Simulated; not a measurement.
# BiAs (hypothetical, Fm-3m): a volume series of phonon spectra, part 2 of 3

Aim: how the vibrations of BiAs (hypothetical) shift with volume, and the expansion that follows. The crystal structure is hypothetical: it was made by swapping elements on a known structure type.

DFT PBEsol, scalar-relativistic, plane waves, PAW.

So far. Step 2 (A first coarse run): The start is under 110 GPa at this level and looks like a metal on this mesh. Step 6 (Tight relaxation): The residual pressure is -2.2e-5 GPa, small enough for phonons.

## 7. Phonons, V/V0 1

Phonons at this volume give one point of F(V, T); meshes stay fixed along the series.

Contents of input.yaml:

```yaml
crystal:
  lattice:
    - [0.0, 2.9713758409, 2.9713758409]
    - [2.9713758409, 0.0, 2.9713758409]
    - [2.9713758409, 2.9713758409, 0.0]
  atoms:
    - { symbol: Bi, position: [0.5, 0.5, 0.5] }
    - { symbol: As, position: [0.0, 0.0, 0.0] }
kpoints:
  mp_grid: { grid: [12, 12, 12] }
hamiltonian:
  xc: pbesol
scf:
  occupations: { method: gaussian, width: 0.01 }
output:
  eigenvalues: true
phonons:
  method: dfpt
  qmesh: [4, 4, 4]
  temperatures: { t_max: 1000, t_step: 50 }
  qpath:
    path:
      - [[0.0, 0.0, 0.0], [0.5, 0.0, 0.5], [0.625, 0.25, 0.625]]
      - [[0.375, 0.375, 0.75], [0.0, 0.0, 0.0], [0.5, 0.5, 0.5], [0.5, 0.25, 0.75], [0.5, 0.0, 0.5]]
    npoints: 10
```

Started as:

```
$ dft run input.yaml --threads 4 --pin off --max-ram 8192MiB --backend cpu --events-out ev --progress --plain --runs-dir out
```

Numbers of over 12 decimals in the logs are rounded to 6 here.

The log of the run:

```text
[...]
Crystal: 2 atoms, lattice volume = 52.469 Å³
Basis set: ecut = 420 eV, 965 PW (Γ), exchange–correlation on 60×60×60 points (8 copies of the dense FFT grid, shifted against one another)
Bands: 19, of which v1, the nominal top of the filled ones, is band 15 counted from 1 (14 counted from 0)
Symmetry: 48 space group operations
k-points: 72 of 1728
[...]
SCF iter   1: F=—  HF=-17055.013860 eV  |F-HF|=—  |Δ(HF+E_count)|=         —  Δρ=1.14e-3  dr2=5.16e-4  ethr=1.77e-3  ⟨swp⟩=6.5  Hψ=6380  notcnv=0
[...]
SCF iter   7: F=-17055.012868 eV  HF=-17055.012868 eV  |F-HF|=1.46e-11  |Δ(HF+E_count)|=  1.13e-10  Δρ=1.31e-7  dr2=5.76e-12  ethr=1.00e-12  ⟨swp⟩=5.0  Hψ=7628  notcnv=0
SCF 1 converged in 7 iterations: F = -17055.012868 eV  dr2 = 5.76e-12
[...]
SCF iter   8: F=-17055.012868 eV  HF=-17055.012868 eV  |F-HF|=0.00e0  |Δ(HF+E_count)|=    0.00e0  Δρ=6.00e-9  dr2=2.16e-14  ethr=1.00e-12  ⟨swp⟩=1.1  Hψ=3042  notcnv=0
SCF 2 converged in 8 iterations: F = -17055.012868 eV  dr2 = 2.16e-14
k-points: 163 of 1728 (irreducible under 8 space group operations, time reversal used)
[...]
SCF iter   3: F=-17055.012868 eV  HF=-17055.012868 eV  |F-HF|=5.46e-11  |Δ(HF+E_count)|=  1.06e-10  Δρ=2.39e-7  dr2=2.36e-11  ethr=1.00e-12  ⟨swp⟩=4.6  Hψ=14279  notcnv=0
SCF 3 converged in 3 iterations: F = -17055.012868 eV  dr2 = 2.36e-11
NSCF: frozen V_eff on 163 k-points
[...]
DFPT response loops at q = (0, 0, 0) (fractional): preconditioner auto → Resta (q_TF=auto, 2.486 Å⁻¹)  ε∞=26.0 (no band partly filled); β = 1.00, the filter's whole step (`scf.mixing.beta` (0.50) is not read by the response loops at its default; to damp them type it under 1.00, their step now; it binds the ground state too); Broyden in place of MSR1
[...]
SCF converged after 7 iterations
Free energy (F): -17055.012868 eV
[...]
Internal energy: -17055.012868 eV  (E = F + TS)
E sigma→0 (E₀):  -17055.012868 eV
Fermi energy:    10.962349 eV
[...]
--- Band table (eV; the first three rows and the last of 72) ---
  k-point 0: bands = [... 11 lower, 4.6709, 9.3516, 9.3516, 9.3516, 14.7781, 14.7781, 14.7781, 16.7167]
  k-point 1: bands = [... 11 lower, 4.3949, 9.3725, 9.3725, 9.4837, 14.3458, 14.4212, 14.4212, 16.5250]
  k-point 2: bands = [... 11 lower, 3.6877, 9.4415, 9.4415, 9.7687, 13.4968, 13.6450, 13.6450, 16.4659]
  k-point 71: bands = [... 11 lower, 0.6978, 5.9919, 5.9919, 10.8714, 11.6239, 16.3643, 16.3643, 18.0463]
--- Phonons (Γ-DFPT): 2 representative perturbations + reference (Σ response iterations 5) ---
  ASR residual: 7.127e-5 → 0.000e0 eV/Å²; symmetrization residual: 1.228e-5 eV/Å²
  ASR residual per site (eV/Å²): 7.13e-5 2.51e-5
  Γ frequencies (cm⁻¹): -128.39 -128.39 -128.39 0.00 0.00 0.00
--- Phonons (arbitrary-q DFPT): 8 irreducible q on the 4×4×4 mesh ---
  q = [0.0000, 0.0000, 0.0000] (star 1, of the zone-centre solve; hermiticity 7.35e-6, symmetrization 1.82e-12): -128.39 -128.39 -128.39 -0.00 -0.00 0.00
  q = [0.0000, 0.0000, 0.2500] (star 8, 2 solved perturbations on 936 of 1728 k-point pairs; hermiticity 8.57e-6, symmetrization 1.12e-11): 50.20 50.20 72.77 130.29 130.29 153.28
[...]
q = [0.0000, 0.2500, 0.2500] (star 6, 4 solved perturbations in 1608 linear systems a pass and spin channel, the states on 510 of 1728 k-point pairs; hermiticity 3.50e-6, symmetrization 1.30e-12): 17.61 17.61 71.70 71.70 84.54 143.41
[...]
sum rule: each row above includes the acoustic sum rule's correction from the zone centre's row sums; it moved no ω² by more than (0.30 cm⁻¹)²
  mesh force constants: q→R imaginary residual 2.04e-18; ASR residual 7.127e-5 → 0.000e0 eV/Å²; symmetrization residual 3.553e-15 eV/Å²
  interpolated dispersion: 62 rows × 6 modes
  density of states and harmonic sums: on the 20×20×20 q-mesh, interpolated from the force constants of a 4×4×4 supercell (no non-analytic term)
  largest difference from the sums on the solved wave vectors: F 6.84e-4 eV, S 4.83e-6 and C_V 3.10e-6 eV/K
  zero-point energy: 0.033279 eV/cell   skipped modes (ω ≤ 0): 43, of them read as no rigid motion or as one in doubt: 40 (6.988e-2 modes/cell left out, lowest -128.39 cm⁻¹)   left out of the sums: 1.17e-2 of the cell's modes: C_V's classical limit lies that fraction below 3 k_B per atom; for a crystal, a wire or a layer, F and S can be off by more, and a phonons.interpolated_qmesh denser along its periods is the remedy for the sampling
```

It took 11 min on 4 threads of Arm Neoverse N1, shared host; peak memory 4.2 GiB.

Numbers from this step:

```
Γ frequencies                : -128.4, -128.4, -128.4, 0, 0, 0 cm⁻¹ (negative: imaginary)
lowest frequency on the path : -128.4 cm⁻¹
point group                  : m-3m
highest frequency            : 171.7 cm⁻¹
```

No LO-TO term. Phonon branches along the path, in cm⁻¹:

| point | branch 1 | branch 2 | branch 3 | branch 4 | branch 5 | branch 6 |
| --- | --- | --- | --- | --- | --- | --- |
| Γ | -128 | -128 | -128 | 0 | 0 | 0 |
| halfway | 18 | 18 | 72 | 72 | 84 | 143 |
| X | 22 | 22 | 41 | 97 | 97 | 100 |
| halfway | 33 | 43 | 44 | 100 | 106 | 116 |
| U | 45 | 46 | 64 | 91 | 120 | 142 |
| jump to K | 45 | 46 | 64 | 91 | 120 | 142 |
| halfway | 36 | 63 | 85 | 87 | 143 | 158 |
| Γ | -128 | -128 | -128 | 0 | 0 | 0 |
| halfway | 50 | 50 | 73 | 130 | 130 | 153 |
| L | 76 | 76 | 110 | 144 | 144 | 159 |
| halfway | 53 | 62 | 90 | 119 | 120 | 147 |
| W | 41 | 41 | 81 | 98 | 98 | 143 |
| halfway | 40 | 44 | 52 | 101 | 103 | 129 |
| X | 22 | 22 | 41 | 97 | 97 | 100 |

The phonon branches as a text plot (rows in cm⁻¹):

```
    165 |                                    ****
    153 |                  *******          * ** ******
    140 |    ****        **  ****            *  *****  *******
    128 |        *      *  **    *         **       **
    115 |         **   ****       **             *    **      *
    103 |   *       *****                  *   ** ***   *********
     90 |      *  ***    ** ***** **          *      ***
     78 |    *****         *   * *          **  *****   ****
     65 |    **  *       ** ******        **  **   ****     **
     53 |   *     **    *  *     ***      * **        ***
     40 |  **       ************* ***    ***            *********
     28 |  *    ********         *  **   *                     **
     15 | *    *                     *  *
      3 |*   **                       **
    -10 |                         **
    -22 |                                 *
    -35 |  *                        *
    -47 |   *
    -60 |                           *
    -72 |                                *
    -85 |  *                        *    *
    -97 |
   -110 | *                          *
   -122 |**                          ****
         Γ           X  U|K            Γ         L        W     X
```

Tetrahedra on 20 20 20, mean over bins of 5 cm⁻¹. Table of phonon density of states by wavenumber; read off at these points:

| wavenumber (cm⁻¹) | phonon density of states (1/cm⁻¹/cell) |
| --- | --- |
| -128 | 1.0e-5 |
| -118 | 2.9e-4 |
| -112 | 3.3e-4 |
| -102 | 4.6e-4 |
| -98 | 5.1e-4 |
| -88 | 5.4e-4 |
| -78 | 5.7e-4 |
| -72 | 5.8e-4 |
| -62 | 6.3e-4 |
| -52 | 6.0e-4 |
| -48 | 5.9e-4 |
| -38 | 6.1e-4 |
| -32 | 6.3e-4 |
| -22 | 6.9e-4 |
| -12 | 7.9e-4 |
| -8 | 8.6e-4 |
| 2 | 0.00107 |
| 12 | 0.00181 |
| 18 | 0.00275 |
| 28 | 0.0109 |
| 32 | 0.0202 |
| 42 | 0.0841 |
| 52 | 0.0508 |
| 58 | 0.0440 |
| 68 | 0.0457 |
| 78 | 0.0401 |
| 82 | 0.0497 |
| 92 | 0.0503 |
| 98 | 0.0516 |
| 108 | 0.0352 |
| 118 | 0.0316 |
| 122 | 0.0336 |
| 132 | 0.0383 |
| 142 | 0.0588 |
| 148 | 0.0551 |
| 158 | 0.0201 |
| 162 | 0.0100 |
| 172 | 2.5e-4 |

The modes has structure finer than the step of the table below, so its rows give means over 10 cm⁻¹, whole bins alone (the curve runs from -138 to 187 cm⁻¹). Peaks (cm⁻¹: height): As 100.9: 0.0357, 143.8: 0.0554; Bi 43.6: 0.0809.

Phonopy on the run's constants, 17x17x17 mesh, Gaussian sigma 2.3 cm⁻¹. Modes against wavenumber; means over each step; values in 1/cm⁻¹/cell:

| wavenumber (cm⁻¹) | As | Bi |
| --- | --- | --- |
| -130 | 4.1e-5 | 1.6e-5 |
| -120 | 1.9e-4 | 7.6e-5 |
| -110 | 3.4e-4 | 1.4e-4 |
| -100 | 2.3e-4 | 1.1e-4 |
| -90 | 4.1e-4 | 2.2e-4 |
| -80 | 5.8e-4 | 3.1e-4 |
| -70 | 3.1e-4 | 2.2e-4 |
| -60 | 9.9e-5 | 1.2e-4 |
| -50 | 5.7e-4 | 6.3e-4 |
| -40 | 1.2e-4 | 1.7e-4 |
| -30 | 1.7e-4 | 9.6e-4 |
| -20 | 4.3e-5 | 6.9e-4 |
| -10 | 3.2e-5 | 7.0e-4 |
| 0 | 1.4e-5 | 4.4e-5 |
| 10 | 7.8e-5 | 7.7e-4 |
| 20 | 4.3e-4 | 0.00474 |
| 30 | 0.00151 | 0.0149 |
| 40 | 0.00450 | 0.0541 |
| 50 | 0.00568 | 0.0580 |
| 60 | 0.00547 | 0.0383 |
| 70 | 0.00970 | 0.0365 |
| 80 | 0.0198 | 0.0262 |
| 90 | 0.0246 | 0.0262 |
| 100 | 0.0321 | 0.0158 |
| 110 | 0.0269 | 0.00588 |
| 120 | 0.0281 | 0.00422 |
| 130 | 0.0344 | 0.00359 |
| 140 | 0.0464 | 0.00284 |
| 150 | 0.0403 | 0.00210 |
| 160 | 0.0141 | 0.00105 |
| 170 | 0.00287 | 4.1e-4 |
| 180 | 2.2e-5 | 5.0e-6 |

No LO-TO term. The modes at Γ (shares of kinetic energy by element, %) (negative means imaginary):

| mode | frequency (cm⁻¹) | symmetry | Bi % | As % |
| --- | --- | --- | --- | --- |
| 1 | -128.4 | T1u | 26 | 74 |
| 2 | -128.4 | T1u | 26 | 74 |
| 3 | -128.4 | T1u | 26 | 74 |
| 4 | 0.0 | T1u | 74 | 26 |
| 5 | 0.0 | T1u | 74 | 26 |
| 6 | 0.0 | T1u | 74 | 26 |

Displacements in mode 1 (-128.4 cm⁻¹), the largest set to 1:
```
Bi1  0.00 -0.36 -0.17
As2  0.00  1.00  0.47
```

The lowest solved frequency is -128 cm⁻¹, so the cell is unstable here at these settings (gap near zero, smearing on, k-mesh not tested) and gives no valid free energy.

## 8. Single point at a scaled cell, V/V0 1.015

Symmetry fixes every atom, so a single point at the scaled cell gives the energy and pressure of this member.

The cell differs from the one that the last finished run ended in (a 4.202 → 4.223 Å, b 4.202 → 4.223 Å, c 4.202 → 4.223 Å).

input.yaml, the sections that differ from step 7:

```yaml
crystal:
  lattice:
    - [0.0, 2.9861590486, 2.9861590486]
    - [2.9861590486, 0.0, 2.9861590486]
    - [2.9861590486, 2.9861590486, 0.0]
  atoms:
    - { symbol: Bi, position: [0.5, 0.5, 0.5] }
    - { symbol: As, position: [0.0, 0.0, 0.0] }
output:
  forces: true
  stress: true
  eigenvalues: true
# kpoints, hamiltonian, scf: as in step 7
# phonons: removed
```

The log of the run:

```text
[...]
Crystal: 2 atoms, lattice volume = 53.256 Å³
Basis set: ecut = 420 eV, 1037 PW (Γ), exchange–correlation on 60×60×60 points (8 copies of the dense FFT grid, shifted against one another)
Bands: 19, of which v1, the nominal top of the filled ones, is band 15 counted from 1 (14 counted from 0)
Symmetry: 48 space group operations
[...]
k-points: 72 of 1728
[...]
SCF iter   1: F=—  HF=-17055.011402 eV  |F-HF|=—  |Δ(HF+E_count)|=         —  Δρ=1.11e-3  dr2=5.30e-4  ethr=1.77e-3  ⟨swp⟩=6.4  Hψ=6343  notcnv=0
[...]
SCF iter   6: F=-17055.010317 eV  HF=-17055.010317 eV  |F-HF|=4.58e-10  |Δ(HF+E_count)|=  9.46e-10  Δρ=7.86e-7  dr2=2.90e-10  ethr=1.27e-11  ⟨swp⟩=2.2  Hψ=5103  notcnv=0
SCF 1 converged in 6 iterations: F = -17055.010317 eV  dr2 = 2.90e-10
[...]
SCF converged after 6 iterations
Free energy (F): -17055.010317 eV
[...]
Internal energy: -17055.010317 eV  (E = F + TS)
E sigma→0 (E₀):  -17055.010317 eV
Fermi energy:    10.695507 eV
[...]
--- Stress (GPa, compression-positive) ---
       -1.024662      -0.000000       0.000000
        0.000000      -1.024662      -0.000000
       -0.000000       0.000000      -1.024662
  P = ⅓ Tr σ = -1.0247 GPa (-10.247 kbar)
--- Band table (eV; the first three rows and the last of 72) ---
  k-point 0: bands = [... 11 lower, 4.3483, 9.1406, 9.1406, 9.1406, 14.4846, 14.4846, 14.4846, 16.4832]
  k-point 1: bands = [... 11 lower, 4.0862, 9.1614, 9.1614, 9.2625, 14.0594, 14.1368, 14.1368, 16.2958]
  k-point 2: bands = [... 11 lower, 3.4086, 9.2299, 9.2299, 9.5291, 13.2205, 13.3760, 13.3760, 16.2350]
  k-point 71: bands = [... 11 lower, 0.5008, 5.8403, 5.8403, 10.6265, 11.3630, 16.1064, 16.1064, 17.7138]
```

It took 1.8 s on 4 threads; peak memory 0.39 GiB; 6.2 s of CPU time.

This step gave:

| Item | Value |
| --- | --- |
| pressure | -1.025 GPa |
| gap on the k-mesh | 0.08402 eV |
| volume per atom | 26.63 Å³ |

The run ends at a pressure of -1.02 GPa.

## 9. Lattice dynamics at this volume, V/V0 1.015

The same q-mesh and k-mesh are kept at every volume, so that much of their error can cancel in the differences.

input.yaml, the sections that differ from step 8:

```yaml
output:
  eigenvalues: true
phonons:
  method: dfpt
  qmesh: [4, 4, 4]
  temperatures: { t_max: 1000, t_step: 50 }
  qpath:
    path:
      - [[0.0, 0.0, 0.0], [0.5, 0.0, 0.5], [0.625, 0.25, 0.625]]
      - [[0.375, 0.375, 0.75], [0.0, 0.0, 0.0], [0.5, 0.5, 0.5], [0.5, 0.25, 0.75], [0.5, 0.0, 0.5]]
    npoints: 10
# crystal, kpoints, hamiltonian, scf: as in step 8
```

The log of the run:

```text
[...]
Crystal: 2 atoms, lattice volume = 53.256 Å³
Basis set: ecut = 420 eV, 1037 PW (Γ), exchange–correlation on 60×60×60 points (8 copies of the dense FFT grid, shifted against one another)
Bands: 19, of which v1, the nominal top of the filled ones, is band 15 counted from 1 (14 counted from 0)
Symmetry: 48 space group operations
k-points: 72 of 1728
[...]
k-point 71: bands = [... 11 lower, 0.5008, 5.8403, 5.8403, 10.6265, 11.3630, 16.1064, 16.1064, 17.7138]
[...]
ASR residual: 6.358e-5 → 0.000e0 eV/Å²; symmetrization residual: 1.276e-5 eV/Å²
  ASR residual per site (eV/Å²): 6.36e-5 2.47e-5
  Γ frequencies (cm⁻¹): -132.17 -132.17 -132.17 0.00 0.00 0.00
--- Phonons (arbitrary-q DFPT): 8 irreducible q on the 4×4×4 mesh ---
[...]
interpolated dispersion: 62 rows × 6 modes
[...]
[key lines of the parts left out:]
SCF converged after 7 iterations
Free energy (F): -17055.010317 eV
Fermi energy:    10.695501 eV
```

Wall time 11 min (4 threads); peak memory 4.2 GiB.

No LO-TO term. The phonon branches at the labelled points (cm⁻¹):

| point | branch 1 | branch 2 | branch 3 | branch 4 | branch 5 | branch 6 |
| --- | --- | --- | --- | --- | --- | --- |
| Γ | -132 | -132 | -132 | 0 | 0 | 0 |
| halfway | 9 | 9 | 64 | 64 | 82 | 140 |
| X | 20 | 20 | 38 | 91 | 91 | 94 |
| halfway | 31 | 41 | 42 | 94 | 100 | 110 |
| U | 42 | 44 | 63 | 86 | 116 | 137 |
| jump to K | 42 | 44 | 63 | 86 | 116 | 137 |
| halfway | 34 | 61 | 81 | 82 | 139 | 154 |
| Γ | -132 | -132 | -132 | 0 | 0 | 0 |
| halfway | 49 | 49 | 71 | 126 | 126 | 149 |
| L | 74 | 74 | 108 | 141 | 141 | 155 |
| halfway | 52 | 60 | 88 | 114 | 116 | 144 |
| W | 39 | 39 | 78 | 92 | 92 | 139 |
| halfway | 39 | 41 | 51 | 94 | 97 | 124 |
| X | 20 | 20 | 38 | 91 | 91 | 94 |

The phonon branches as a text plot (rows in cm⁻¹):

```
    162 |                                    ****
    149 |                  ******           * ** ******
    137 |    ****        **  *****           *  *****  *******
    124 |        *      *  **    *         **       **
    112 |         **   ****       **             **   **      *
     99 |   *       ****     **            *   **  ***  *   *****
     87 |      *    *** *** *  ** **         **       *******  **
     74 |    ** ****       *   * *          *  ******    ***
     62 |      ***       ** *** *         ** **     ***     **
     49 |  ****   **    * **     ***      * *         ***     *
     37 |   *       ********   ******    * *            *********
     24 | **    *******     ***     **   *                     **
     12 | *    *                     *  *
     -1 |*                            **
    -13 |    **
    -26 |                         **
    -38 |  *                        *     *
    -51 |   *
    -63 |                           *
    -76 |
    -88 |  *                        *    *
   -101 |
   -113 | *                          *
   -126 |**                          ****
         Γ           X  U|K            Γ         L        W     X
```

The lowest solved frequency is -132 cm⁻¹, so the cell is unstable here at these settings (gap near zero, smearing on, k-mesh not tested) and gives no valid free energy.

## 10. A cell at another volume, V/V0 0.985

Symmetry fixes every atom, so a single point at the scaled cell gives the energy and pressure of this member.

The cell differs from the one that the last finished run ended in (a 4.223 → 4.181 Å, b 4.223 → 4.181 Å, c 4.223 → 4.181 Å).

input.yaml, the sections that differ from step 9:

```yaml
crystal:
  lattice:
    - [0.0, 2.956444052, 2.956444052]
    - [2.956444052, 0.0, 2.956444052]
    - [2.956444052, 2.956444052, 0.0]
  atoms:
    - { symbol: Bi, position: [0.5, 0.5, 0.5] }
    - { symbol: As, position: [0.0, 0.0, 0.0] }
output:
  forces: true
  stress: true
  eigenvalues: true
# kpoints, hamiltonian, scf: as in step 9
# phonons: removed
```

The log of the run:

```text
[...]
Crystal: 2 atoms, lattice volume = 51.682 Å³
Basis set: ecut = 420 eV, 965 PW (Γ), exchange–correlation on 60×60×60 points (8 copies of the dense FFT grid, shifted against one another)
Bands: 19, of which v1, the nominal top of the filled ones, is band 15 counted from 1 (14 counted from 0)
Symmetry: 48 space group operations
[...]
k-points: 72 of 1728
[...]
--- Band table (eV; the first three rows and the last of 72) ---
  k-point 0: bands = [... 11 lower, 5.0037, 9.5688, 9.5688, 9.5688, 15.0797, 15.0797, 15.0797, 16.9572]
  k-point 1: bands = [... 11 lower, 4.7127, 9.5898, 9.5898, 9.7121, 14.6400, 14.7136, 14.7136, 16.7610]
  k-point 2: bands = [... 11 lower, 3.9741, 9.6594, 9.6594, 10.0169, 13.7807, 13.9216, 13.9216, 16.7037]
  k-point 71: bands = [... 11 lower, 0.9003, 6.1481, 6.1481, 11.1239, 11.8928, 16.6264, 16.6264, 18.3916]
[key lines of the parts left out:]
SCF converged after 6 iterations
Free energy (F): -17055.010170 eV
Fermi energy:    11.220321 eV
P = ⅓ Tr σ = 1.1131 GPa (11.131 kbar)
```

Wall time 1.7 s (4 threads); peak memory 0.39 GiB.

The run ends at a pressure of 1.11 GPa.

(Part 2 of 3 ends here.)

[Logs are printed without paths, hosts, clocks, repeated set-up lines and the standing remarks that a program may print on its own settings, such as how far it seeks lower states.]

[Hosts, paths, dates, database ids (printed as entryN), source tags and the programs' standing remarks are cut or masked in the printed files.]

[A step with changed settings may run another functional than the one named; its input shows which.]

[Of the runs on displaced cells, only some may be shown.]
